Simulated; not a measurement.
# Simulated STM of Cr monolayer on Rh(100), started antiferromagnetic

Aim: Tersoff-Hamann images and vacuum spectra of Cr monolayer on Rh(100), started antiferromagnetic.

Program: an electronic-structure code. Level of theory: plane-wave DFT, PBE, built-in PAW, in the first sound run; inputs show where later runs differ. Results are calculated unless marked as measured.

Report form: the programs' logs are mostly left out.

## (1) The starting structure

The cell holds 10 atoms: 8 Rh and 2 Cr. Its edges and angles: a = 3.800 Å, b = 3.800 Å, c = 24.576 Å, α = 90.0°, β = 90.0°, γ = 90.0°. Vacuum lies along c.

## (2) Relaxation

The structure is relaxed first, because levels and dipoles at a surface follow the positions of the outer atoms.

Input file input.yaml:

```yaml
crystal:
  lattice:
    - [3.8, 0.0, 0.0]
    - [0.0, 3.8, 0.0]
    - [0.0, 0.0, 24.575915493]
  atoms:
    - { symbol: Rh, position: [0.0, 0.0, 0.3458670747] }
    - { symbol: Rh, position: [0.5, 0.5, 0.3458670747] }
    - { symbol: Rh, position: [0.0, 0.5, 0.4231785385] }
    - { symbol: Rh, position: [0.5, 0.0, 0.4231785385] }
    - { symbol: Rh, position: [0.0, 0.0, 0.5004900022] }
    - { symbol: Rh, position: [0.5, 0.5, 0.5004900022] }
    - { symbol: Rh, position: [0.0, 0.5, 0.577801466] }
    - { symbol: Rh, position: [0.5, 0.0, 0.577801466] }
    - { symbol: Cr, position: [0.0, 0.0, 0.6541329253], spin: 3.0 }
    - { symbol: Cr, position: [0.5, 0.5, 0.6541329253], spin: -3.0 }
magnetization:
  spin_polarized: true
kpoints:
  mp_grid: { grid: [7, 7, 1] }
hamiltonian:
  xc: pbe
scf:
  occupations: { method: fermi_dirac, width: 0.1 }
  convergence: { dr2_threshold: 1.0e-08 }
efield:
  axis: 3
  dipole_correction: true
  ramp_position: 0.97
  ramp_width: 0.06
relax:
  f_tol: 0.015
  max_steps: 90
  constraints: [{ sites: [0, 1, 2, 3] }]
output:
  write_potential: true
  write_density: true
  volumetric_format: npy
```

Command:

```
> dft run input.yaml --threads 4 --pin off --max-ram 6144MiB --backend cpu --events-out ev --progress --plain --runs-dir out
```

Wall time 40 s (4 threads of AMD EPYC 9R45, shared host); peak memory 1.4 GiB; 2.6 min of CPU time.

The steps of the relaxation:

| step | energy less that of the first step (eV) | largest force component (eV/Å) |
| --- | --- | --- |
| 1 | 0.0000 | 0.7114 |
| 2 | -0.0478 | 0.1960 |
| 3 | -0.0540 | 0.1800 |
| 4 | -0.0606 | 0.0207 |
| 5 | -0.0606 | 0.0011 |

The run keeps the 8 symmetry operations that it works with, so distortions that break them were not tested.

The atoms that moved most (Å):

| atom | dx | dy | dz | length |
| --- | --- | --- | --- | --- |
| Rh7 | 0.000 | 0.000 | 0.091 | 0.091 |
| Rh8 | 0.000 | 0.000 | 0.091 | 0.091 |
| Rh6 | 0.000 | 0.000 | 0.007 | 0.007 |
| Rh5 | 0.000 | 0.000 | 0.007 | 0.007 |

Numbers from this step:

```
energy at zero smearing        : -57973.9423 eV
work function, upper face      : 4.464 eV
work function, lower face      : 5.020 eV
dipole along the normal        : 0.04437 e·Å
step between the vacuum levels : -0.5560 eV
```

Site moment by atom:

| atom | site moment (μB) |
| --- | --- |
| Rh1 | -0.04 |
| Rh2 | 0.04 |
| Rh3 | 0.00 |
| Rh4 | 0.00 |
| Rh5 | 0.07 |
| Rh6 | -0.07 |
| Rh7 | 0.00 |
| Rh8 | 0.00 |
| Cr9 | 2.81 |
| Cr10 | -2.81 |

The relaxation took 5 steps and lowered the energy by 0.061 eV; the largest force on the free atoms ends at 0.0011 eV/Å.

The work function of the upper face is 4.46 eV.

## (3) Band densities for the images

This step: plane-wave DFT, PBE, built-in PAW; Tersoff-Hamann images.

In the Tersoff-Hamann model the current follows the density of the states between the Fermi level and the bias, at the tip's place. That density is a faint tail, so the mesh is dense, empty bands are added and converged tightly, and narrow windows give the spectrum.

Input file input.yaml:

```yaml
crystal:
  lattice:
    - [3.8, 0.0, 0.0]
    - [0.0, 3.8, 0.0]
    - [0.0, 0.0, 24.575915493]
  atoms:
    - { symbol: Rh, position: [0.0, 0.0, 0.3458670747] }
    - { symbol: Rh, position: [0.5, 0.5, 0.3458670747] }
    - { symbol: Rh, position: [0.0, 0.5, 0.4231785385] }
    - { symbol: Rh, position: [0.5, 0.0, 0.4231785385] }
    - { symbol: Rh, position: [0.0, 0.0, 0.5007754925] }
    - { symbol: Rh, position: [0.5, 0.5, 0.5007754933] }
    - { symbol: Rh, position: [0.0, 0.5, 0.581512366] }
    - { symbol: Rh, position: [0.5, 0.0, 0.581512366] }
    - { symbol: Cr, position: [0.0, 0.0, 0.6543285288], spin: 3.0 }
    - { symbol: Cr, position: [0.5, 0.5, 0.6543285429], spin: -3.0 }
magnetization:
  spin_polarized: true
kpoints:
  mp_grid: { grid: [16, 16, 1] }
hamiltonian:
  xc: pbe
scf:
  occupations: { method: fermi_dirac, width: 0.05 }
  convergence: { dr2_threshold: 1.0e-09 }
  n_extra_bands: 22
efield:
  axis: 3
  dipole_correction: true
  ramp_position: 0.97
  ramp_width: 0.06
output:
  band_densities:
    - { e_range: [-0.1, 0] }
    - { e_range: [-0.5, 0] }
    - { e_range: [-1.0, 0] }
    - { e_range: [0, 0.1] }
    - { e_range: [0, 0.5] }
    - { e_range: [0, 1.0] }
    - { e_range: [-2.0, -1.8] }
    - { e_range: [-1.8, -1.6] }
    - { e_range: [-1.6, -1.4] }
    - { e_range: [-1.4, -1.2] }
    - { e_range: [-1.2, -1.0] }
    - { e_range: [-1.0, -0.8] }
    - { e_range: [-0.8, -0.6] }
    - { e_range: [-0.6, -0.4] }
    - { e_range: [-0.4, -0.2] }
    - { e_range: [-0.2, 0.0] }
    - { e_range: [0.0, 0.2] }
    - { e_range: [0.2, 0.4] }
    - { e_range: [0.4, 0.6] }
    - { e_range: [0.6, 0.8] }
    - { e_range: [0.8, 1.0] }
    - { e_range: [1.0, 1.2] }
    - { e_range: [1.2, 1.4] }
    - { e_range: [1.4, 1.6] }
    - { e_range: [1.6, 1.8] }
    - { e_range: [1.8, 2.0] }
  band_residual_tolerance: 0.0001
  dos: { projected: true, e_range: [-5, 4] }
  write_potential: true
  write_density: true
  volumetric_format: npy
```

Wall time 64 s (4 threads); peak memory 3.5 GiB; 4.1 min of CPU time.

This step gave:

```yaml
energy_at_zero_smearing: -57973.9532 eV
work_function_upper_face: 4.496 eV
work_function_lower_face: 5.009 eV
dipole_along_the_normal: 0.04092 e·Å
decay_constant_at_minus_0p1_v: 1.140 Å⁻¹
decay_constant_at_minus_0p5_v: 1.126 Å⁻¹
decay_constant_at_minus_1_v: 1.149 Å⁻¹
decay_constant_at_plus_0p1_v: 1.072 Å⁻¹
decay_constant_at_plus_0p5_v: 1.087 Å⁻¹
decay_constant_at_plus_1_v: 1.071 Å⁻¹
step_between_the_vacuum_levels: -0.5128 eV
```

Tip height over the top atom over a1 and a2. Constant current at the density 7.506e-05 e/Å^3, sample bias +0.1 V.

Ten even steps from '0' (2.989 Å) to '9' (3.005 Å):
```
001245677777666677777654210
111356678887766778887665311
223456788888777788888765432
345567889888877888898876554
556678999988877888999987665
666789999988777788999998766
677889999987666678999998877
778899999876655667899999887
778889998765544556789998887
778888887654333345678888887
777888876543211234567888877
667788766532100123566788776
666777765431000013456777766
666777765431000013456777766
667788766532100123566788776
777888876543211234567888877
778888887654333345678888887
778889998765544556789998887
778899999876655667899999887
677889999987666678999998877
666789999988777788999998766
556678999988877888999987665
345567889888877888898876554
223456788888777788888765432
111356678887766778887665311
001245677777666677777654210
001235667777666677776653210
```
Columns: a1 from 0 to 0.963; rows upwards: a2 from 0 to 0.963.

Tip height over the top atom over a1 and a2. Constant current at the density 5.053e-06 e/Å^3, sample bias +0.5 V, tip polarisation 0.4 along the up spin.

Ten even steps from '0' (4.961 Å) to '9' (5.036 Å):
```
999998876655544555667889999
999988776655444455667788999
999888766554444445566788899
998887766544444444566778889
888877665443333334456677888
887776654433333333445667778
777666544332222223344566677
666665443322111122334456666
666554433221111112233445566
555544332211000011223344555
555443322110000001122334455
554443321100000000112334445
444443321100000000112334444
444443321100000000112334444
554443321100000000112334445
555443322110000001122334455
555544332211000011223344555
666554433221111112233445566
666665443322111122334456666
777666544332222223344566677
887776654433333333445667778
888877665443333334456677888
998887766544444444566778889
999888766554444445566788899
999988776655444455667788999
999998876655544555667889999
999998876655544555667889999
```
Columns: a1 from 0 to 0.963; rows upwards: a2 from 0 to 0.963.

Tip height over the top atom over a1 and a2. Constant current at the density 5.480e-05 e/Å^3, sample bias -0.1 V.

Ten even steps from '0' (2.941 Å) to '9' (3.028 Å):
```
001234678899999999887643210
111245678899999999887654211
222345678899999999887654322
334456778888899888887765443
445566778888888888887766554
566677778877777777887777666
777777777776666667777777777
888888877665555556677888888
888888876654444445667888888
999988776543322334567788999
999988765432211223456788999
999988765432100123456788999
999998765421000012456789999
999998765421000012456789999
999988765432100123456788999
999988765432211223456788999
999988776543322334567788999
888888876654444445667888888
888888877665555556677888888
777777777776666667777777777
566677778877777777887777666
445566778888888888887766554
334456778888899888887765443
222345678899999999887654322
111245678899999999887654211
001234678899999999887643210
001234578899999999887543210
```
Columns: a1 from 0 to 0.963; rows upwards: a2 from 0 to 0.963.

Tip height over the top atom over a1 and a2. Constant current at the density 6.611e-06 e/Å^3, sample bias -0.5 V, tip polarisation 0.4 along the up spin.

Ten even steps from '0' (4.982 Å) to '9' (5.010 Å):
```
999999888877777777888899999
999999888777777777788899999
999998887777666677778889999
999988877766666666777888999
999888776665555556667788899
988887766555444455566778888
888877665544333344556677888
888776655433322333455667788
887776554332222223345567778
777766543321111112334566777
777765543211100111234556777
777665433211000011233456677
777665432210000001223456677
777665432210000001223456677
777665433211000011233456677
777765543211100111234556777
777766543321111112334566777
887776554332222223345567778
888776655433322333455667788
888877665544333344556677888
988887766555444455566778888
999888776665555556667788899
999988877766666666777888999
999998887777666677778889999
999999888777777777788899999
999999888877777777888899999
999999988877777777888999999
```
Columns: a1 from 0 to 0.963; rows upwards: a2 from 0 to 0.963.

Density over a1 and a2. Constant height 5 Å over the top atom, sample bias -0.1 V.

Ten even steps from '0' (5.62 × 1e-7 e/Å³) to '9' (5.81 × 1e-7 e/Å³):
```
001123567889999998876532110
111234567789999998776543211
112234566788899888766543221
223344556778888887765544332
334445556667777776665554443
555555555666666666655555555
666655555555555555555555666
777666555444444444455566677
887776654433222233445667778
888876654322111122345667888
999887654321100112345678899
999887654211000011245678899
999987654210000001245678999
999987654210000001245678999
999887654211000011245678899
999887654321100112345678899
888876654322111122345667888
887776654433222233445667778
777666555444444444455566677
666655555555555555555555666
555555555666666666655555555
334445556667777776665554443
223344556778888887765544332
112234566788899888766543221
111234567789999998776543211
001123567889999998876532110
001123567889999998876532110
```
Columns: a1 from 0 to 0.963; rows upwards: a2 from 0 to 0.963.

Table of local density of states 4 A over the top atom by energy, zero at the Fermi level; values in e/(Å³ eV):

| energy (eV) | mean over the cell | over the first top atom | over the second top atom | over Cr (atom 9) | over Rh (atom 7) |
| --- | --- | --- | --- | --- | --- |
| -1.90 | 5.0e-6 | 4.8e-6 | 4.8e-6 | 4.8e-6 | 5.1e-6 |
| -1.70 | 8.8e-6 | 8.5e-6 | 8.5e-6 | 8.5e-6 | 9.0e-6 |
| -1.50 | 1.1e-5 | 1.0e-5 | 1.0e-5 | 1.0e-5 | 1.2e-5 |
| -1.30 | 9.6e-6 | 9.6e-6 | 9.6e-6 | 9.6e-6 | 9.5e-6 |
| -1.10 | 2.3e-5 | 2.1e-5 | 2.1e-5 | 2.1e-5 | 2.5e-5 |
| -0.90 | 4.5e-5 | 4.3e-5 | 4.3e-5 | 4.3e-5 | 4.7e-5 |
| -0.70 | 1.0e-4 | 1.0e-4 | 1.0e-4 | 1.0e-4 | 1.0e-4 |
| -0.50 | 1.9e-4 | 2.0e-4 | 2.0e-4 | 2.0e-4 | 1.9e-4 |
| -0.30 | 1.4e-4 | 1.4e-4 | 1.4e-4 | 1.4e-4 | 1.5e-4 |
| -0.10 | 7.0e-5 | 6.7e-5 | 6.7e-5 | 6.7e-5 | 7.2e-5 |
| -0.05 | 5.8e-5 | 5.5e-5 | 5.5e-5 | 5.5e-5 | 6.0e-5 |
| 0.05 | 9.2e-5 | 9.1e-5 | 9.1e-5 | 9.1e-5 | 9.2e-5 |
| 0.10 | 8.2e-5 | 8.2e-5 | 8.2e-5 | 8.2e-5 | 8.2e-5 |
| 0.30 | 9.5e-5 | 9.6e-5 | 9.6e-5 | 9.6e-5 | 9.4e-5 |
| 0.50 | 1.4e-4 | 1.4e-4 | 1.4e-4 | 1.4e-4 | 1.3e-4 |
| 0.70 | 2.2e-4 | 2.2e-4 | 2.2e-4 | 2.2e-4 | 2.1e-4 |
| 0.90 | 1.8e-4 | 1.9e-4 | 1.9e-4 | 1.9e-4 | 1.7e-4 |
| 1.10 | 1.2e-4 | 1.3e-4 | 1.3e-4 | 1.3e-4 | 1.2e-4 |
| 1.30 | 1.9e-4 | 1.9e-4 | 1.9e-4 | 1.9e-4 | 1.9e-4 |
| 1.50 | 9.5e-5 | 9.5e-5 | 9.5e-5 | 9.5e-5 | 9.4e-5 |
| 1.70 | 1.3e-5 | 1.4e-5 | 1.4e-5 | 1.4e-5 | 1.3e-5 |
| 1.90 | 3.9e-5 | 3.9e-5 | 3.9e-5 | 3.9e-5 | 3.9e-5 |

Table of spin polarisation of the vacuum states at 4 A by energy, zero at the Fermi level:

| energy (eV) | mean over the cell | over the first top atom | over the second top atom | over Cr (atom 9) | over Rh (atom 7) |
| --- | --- | --- | --- | --- | --- |
| -1.90 | -1.8e-5 | -0.0795 | 0.0787 | -0.0795 | -5.0e-4 |
| -1.70 | -7.2e-7 | 0.0584 | -0.0583 | 0.0584 | -6.0e-5 |
| -1.50 | -2.0e-5 | -0.123 | 0.122 | -0.123 | -6.0e-4 |
| -1.30 | 5.4e-6 | 0.0835 | -0.0832 | 0.0835 | 2.6e-5 |
| -1.10 | -3.6e-5 | -0.289 | 0.287 | -0.289 | -0.00109 |
| -0.90 | 1.0e-6 | -0.0181 | 0.0178 | -0.0181 | -3.0e-4 |
| -0.70 | 6.2e-6 | 0.0539 | -0.0537 | 0.0539 | -8.9e-5 |
| -0.50 | 2.4e-5 | 0.189 | -0.188 | 0.189 | 3.9e-4 |
| -0.30 | 7.8e-6 | 0.106 | -0.105 | 0.106 | 8.8e-5 |
| -0.10 | 1.5e-5 | 0.134 | -0.134 | 0.134 | 1.8e-4 |
| -0.05 | 3.2e-5 | 0.258 | -0.256 | 0.258 | 5.8e-4 |
| 0.05 | 1.7e-5 | 0.142 | -0.141 | 0.142 | 2.3e-4 |
| 0.10 | 1.4e-5 | 0.129 | -0.128 | 0.129 | 1.9e-4 |
| 0.30 | 6.2e-5 | 0.371 | -0.369 | 0.371 | 0.00103 |
| 0.50 | 9.9e-5 | 0.540 | -0.537 | 0.540 | 0.00172 |
| 0.70 | 6.1e-5 | 0.346 | -0.344 | 0.346 | 0.00101 |
| 0.90 | 9.6e-5 | 0.534 | -0.531 | 0.534 | 0.00182 |
| 1.10 | 4.5e-5 | 0.194 | -0.193 | 0.194 | 5.0e-4 |
| 1.30 | 2.6e-5 | 0.0674 | -0.0673 | 0.0674 | 1.5e-5 |
| 1.50 | 5.6e-5 | 0.216 | -0.214 | 0.216 | 5.1e-4 |
| 1.70 | 1.4e-4 | 0.723 | -0.719 | 0.723 | 0.00236 |
| 1.90 | 3.7e-5 | 0.121 | -0.121 | 0.121 | 2.0e-4 |

States from 0 to 0.5 eV. Table of planar mean of the window's density by height over the top atom:

| height over the top atom (Å) | planar mean of the window's density (e/Å³) |
| --- | --- |
| 1.50 | 0.00724 |
| 1.75 | 0.00469 |
| 2.00 | 0.00295 |
| 2.25 | 0.00181 |
| 2.50 | 0.00110 |
| 2.75 | 6.6e-4 |
| 3.00 | 3.9e-4 |
| 3.25 | 2.3e-4 |
| 3.50 | 1.4e-4 |
| 3.75 | 7.9e-5 |
| 4.00 | 4.6e-5 |
| 4.25 | 2.7e-5 |
| 4.50 | 1.5e-5 |
| 4.75 | 8.8e-6 |
| 5.00 | 5.1e-6 |
| 5.25 | 2.9e-6 |
| 5.50 | 1.6e-6 |
| 5.75 | 9.4e-7 |
| 6.00 | 5.3e-7 |
| 6.25 | 3.0e-7 |
| 6.50 | 1.7e-7 |
| 6.75 | 9.8e-8 |

Projected DOS per atom over height of the atomic layer and energy from the Fermi level. Layers: Rh2 Rh2 Rh2 Rh2 Cr2 from below.

Ten even steps from '0' (0.14 states/eV) to '9' (4.37 states/eV), each cell a mean:
```
00000
00000
00001
00003
00019
00003
00001
11112
34322
33322
53234
53336
32224
52323
42231
32320
44542
22331
22230
22130
24251
14330
```
Columns: height of the atomic layer (Å) from 8.5 to 16.1 (not evenly spaced); rows upwards: energy from the Fermi level (eV) from -4.97 to 3.92.

Site moment by atom:

| atom | site moment (μB) |
| --- | --- |
| Rh1 | -0.05 |
| Rh2 | 0.05 |
| Rh3 | 0.00 |
| Rh4 | 0.00 |
| Rh5 | 0.07 |
| Rh6 | -0.07 |
| Rh7 | 0.00 |
| Rh8 | 0.00 |
| Cr9 | 2.81 |
| Cr10 | -2.81 |

Spin density in the ca plane at fractional y = 0.000, with atoms of Rh and Cr within 0.2 Å of it.

Ten even steps from '0' (-0.1 e/Å³) to '9' (3.4 e/Å³), each cell a mean:
```
00000000000000000000000266200000000000000000
00000000000000000000000011000000000000000000
00000000000000000000000000000000000000000000
00000000000000000000000000000000000000000000
00000000000000000000000000000000000000000000
00000000000000000000000000000000000000000000
00000000000000000000000000000000000000000000
00000000000000000000000000000000000000000000
00000000000000000000000133100000000000000000
00000000000000000000001399310000000000000000
```
Columns run along c (16.0 Å, from fractional 0.29 to 0.94 of the cell), rows up along a (3.8 Å). Atoms in or near the plane, at fractional coordinates: Rh at (0.35, 0.00), Rh at (0.42, 0.50), Rh at (0.50, 0.00), Rh at (0.58, 0.50), Cr at (0.65, 0.00).

Band density in the ca plane at fractional y = 0.000, with atoms of Rh and Cr within 0.2 Å of it.

Ten steps, logarithmic in the rise over the least value, from '0' (0.00 Å⁻³) to '9' (0.13 Å⁻³), each cell a mean:
```
24689852000146875311113799631000000000000000
13577641121125764211212555532100000000000000
12344322454213432134432223332100000000000000
01122124677421111356653112221100000000000000
01111125787521001467764111221100000000000000
01111125787521011367764111221100000000000000
11233223576312221245643112321100000000000000
12456531233224653123322344432100000000000000
23688751011136875211113687631100000000000000
24689852000146875311112799621000000000000000
```
Columns run along c (16.0 Å, from fractional 0.29 to 0.94 of the cell), rows up along a (3.8 Å). Atoms in or near the plane, at fractional coordinates: Rh at (0.35, 0.00), Rh at (0.42, 0.50), Rh at (0.50, 0.00), Rh at (0.58, 0.50), Cr at (0.65, 0.00).

(Part 1 of 2 ends here.)

[Logs are printed without paths, hosts, clocks, repeated set-up lines and the standing remarks that a program may print on its own settings, such as how far it seeks lower states.]

[Hosts, paths, dates, database ids (printed as entryN), source tags and the programs' standing remarks are cut or masked in the printed files.]
